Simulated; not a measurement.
Entries from a set of simulations; values are calculated unless marked as measured.

**linear Pb chain under tension and compression**

The cell holds 1 atom: 1 Pb. Its edges and angles: a = 7.500 Å, b = 7.500 Å, c = 2.919 Å, α = 90.0°, β = 90.0°, γ = 90.0°. Vacuum lies along a and b. The structure's axis is c.

| Property | Result |
| --- | --- |
| method | DFT PBE, plane waves, PAW; relaxation of a chain's period (and 2 further levels or steps) |
| program | unnamed code |
| settings of one run | cutoff 420 eV, 1×1×30 k-mesh, Fermi-Dirac occupations, smearing width 0.05 eV, collinear spin, starting moments 0.5 μB |
| cost | 11 runs, 7.7 min in all on 4 threads of Arm Neoverse V2, shared host (the runs of this entry) |
| notes | Values taken over the cell’s volume include its vacuum. The program’s warnings: seeded moment not kept. Spin-orbit coupling is left out. Spin-orbit coupling is left out, which matters for the bands of heavy atoms. No search over magnetic orders was made; another may lie lower. For the perfect chain only parallel moments were started; its antiparallel and spiral orders were not tested. The lead’s cell of one atom keeps the chain straight and evenly spaced; a zigzag or dimerised form may lie lower. |
| relaxed cell length | 2.919 Å |
| conductance at period × 0.88 | 3.00 G₀ |
| conductance at period × 1.0 | 3.00 G₀ |
| conductance at period × 1.13 | 3.00 G₀ |
| conductance at period × 1.3 | 2.00 G₀ |
| absolute moment at period × 0.88 | 0 μB |
| absolute moment at period × 1.0 | 0 μB |
| absolute moment at period × 1.3 | 1.26 μB |

In these runs no moment survives at the shortest period, and one is present from a factor of 1.3 on: longer bonds narrow the bands, which favours exchange splitting. The conductance goes from 3.00 G₀ at the shortest period to 2.00 G₀ at the longest, while the magnetic state changes too.

[Hosts, paths, dates, database ids (printed as entryN), source tags and the programs' standing remarks are cut or masked in the printed files.]
